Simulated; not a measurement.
Entries from a set of simulations; values are calculated unless marked as measured.

```
! title: Simulated STM of Au(100)-(3x1)-C, top site
! method: plane-wave DFT, PBE-D3(BJ), built-in PAW; Tersoff-Hamann images (and 3 further levels or steps)
! program: unnamed code
! settings of one run: cutoff 420 eV, 8×20×1 k-mesh, Fermi-Dirac occupations, smearing width 0.05 eV, surface Au(100)-(3x1)-C, top site, biases (-0.05, -0.4, -1.2, 0.05, 0.4, 1.2) V, heights (3, 5) Å, PAW set soft 2
! cost: 6 runs, 22 min in all on 4 threads of Arm Neoverse V2, shared host (the runs of this entry)
! notes: The program’s warnings: xc potential rough in thin density. Windows of 0.1 eV or less hold few states of the mesh, so their images are sensitive to sampling. The in-plane cell was held at the value typed in, not relaxed. Spin-orbit coupling is left out, which matters for the bands of elements this heavy.
! work function: 5.80 eV
! filled states, sample bias -0.05 V, setpoint the mean density at 5 Å: corrugation 1.2 Å, highest over C
! filled states, sample bias -0.4 V, setpoint the mean density at 3 Å: corrugation 1.6 Å, highest over C
! filled states, sample bias -0.4 V, setpoint the mean density at 5 Å: corrugation 1.4 Å, highest over C
! filled states, sample bias -1.2 V, setpoint the mean density at 3 Å: corrugation 1.6 Å, highest over C
! filled states, sample bias -1.2 V, setpoint the mean density at 5 Å: corrugation 1.3 Å, highest over C
! empty states, sample bias +0.05 V, setpoint the mean density at 3 Å: corrugation 1.6 Å, highest over C
! empty states, sample bias +0.05 V, setpoint the mean density at 5 Å: corrugation 1.6 Å, highest over C
! empty states, sample bias +0.4 V, setpoint the mean density at 3 Å: corrugation 1.6 Å, highest over C
! empty states, sample bias +0.4 V, setpoint the mean density at 5 Å: corrugation 1.3 Å, highest over C
! empty states, sample bias +1.2 V, setpoint the mean density at 3 Å: corrugation 1.3 Å, highest over C
! empty states, sample bias +1.2 V, setpoint the mean density at 5 Å: corrugation 0.80 Å, highest over C
CELL_PARAMETERS angstrom
8.65499 0.00000 0.00000
0.00000 2.88500 0.00000
0.00000 0.00000 25.28198
ATOMIC_POSITIONS crystal
Au 0.16667 0.50000 0.33621
Au 0.50000 0.50000 0.33621
Au 0.83333 0.50000 0.33621
Au 0.00000 0.00000 0.41690
Au 0.33333 0.00000 0.41690
Au 0.66667 0.00000 0.41690
Au 0.16388 0.50000 0.49969
Au 0.50000 0.50000 0.49863
Au 0.83612 0.50000 0.49969
Au 0.00000 0.00000 0.58649
Au 0.33640 0.00000 0.58129
Au 0.66360 0.00000 0.58129
C 0.00000 0.00000 0.66076
```

[Logs are printed without paths, hosts, clocks, repeated set-up lines and the standing remarks that a program may print on its own settings, such as how far it seeks lower states.]

[Hosts, paths, dates, database ids (printed as entryN), source tags and the programs' standing remarks are cut or masked in the printed files.]
